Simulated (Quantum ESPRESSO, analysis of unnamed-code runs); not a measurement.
Entries from a set of simulations; values are calculated unless marked as measured.

**Vibrations at H_i in GaN (F-43m) from displaced atoms (Quantum ESPRESSO)**

The cell holds 55 atoms: 27 Ga, 27 N and 1 H. Cell: a = 9.640 Å, b = 9.640 Å, c = 9.640 Å, α = 60.0°, β = 60.0°, γ = 60.0°. It derives from GaN. Nearest the centre at fractional (0.461, 0.284, 0.461): H55 at 0.32 Å, N28 at 0.71 Å, Ga29 at 2.02 Å, Ga45 at 2.02 Å, Ga27 at 2.03 Å, N24 at 2.45 Å, N40 at 2.45 Å, N22 at 2.46 Å. The cell carries charge +1.

- method: Quantum ESPRESSO plane-wave DFT, PBE, GBRV 1.5 PBE potentials; relaxation of all atoms of a defect supercell at fixed charge in a uniform background (and 2 further levels or steps)
- program: Quantum ESPRESSO 7.5 and analysis of the unnamed code runs 0.2.0
- settings of one run: cutoff 612.256 eV, 332 bands, valence H: 1.0, N: 5.0, Ga: 19.0 e, potential kinds H: us, N: us, Ga: us
- cost: 31 runs, 34 min in all on 4 MPI ranks of Arm Neoverse V2, shared host (the runs of this entry)
- notes: The cell carries charge +1 in a uniform background. Limits: harmonic modes at zero temperature, one cell at the zone centre, and PBE’s own bond lengths, which move frequencies by a few per cent; hydrogen in a bridge or a short hydrogen bond is strongly anharmonic, and modes on the outer displaced atoms depend on the cut.
- atoms displaced: 5
- highest modes: 3363, 960 (2 modes), 511 (2 modes), 332 cm⁻¹
- highest mode lies on: H55, share 0.94

The highest mode lies at 3363 cm⁻¹, with a share of 0.94 on H55. In the relaxed cell the nearest neighbours of H55 are N28 at 1.03 Å, Ga27 at 2.11 Å and Ga45 at 2.11 Å.

[Hosts, paths, dates, database ids (printed as entryN), source tags and the programs' standing remarks are cut or masked in the printed files.]
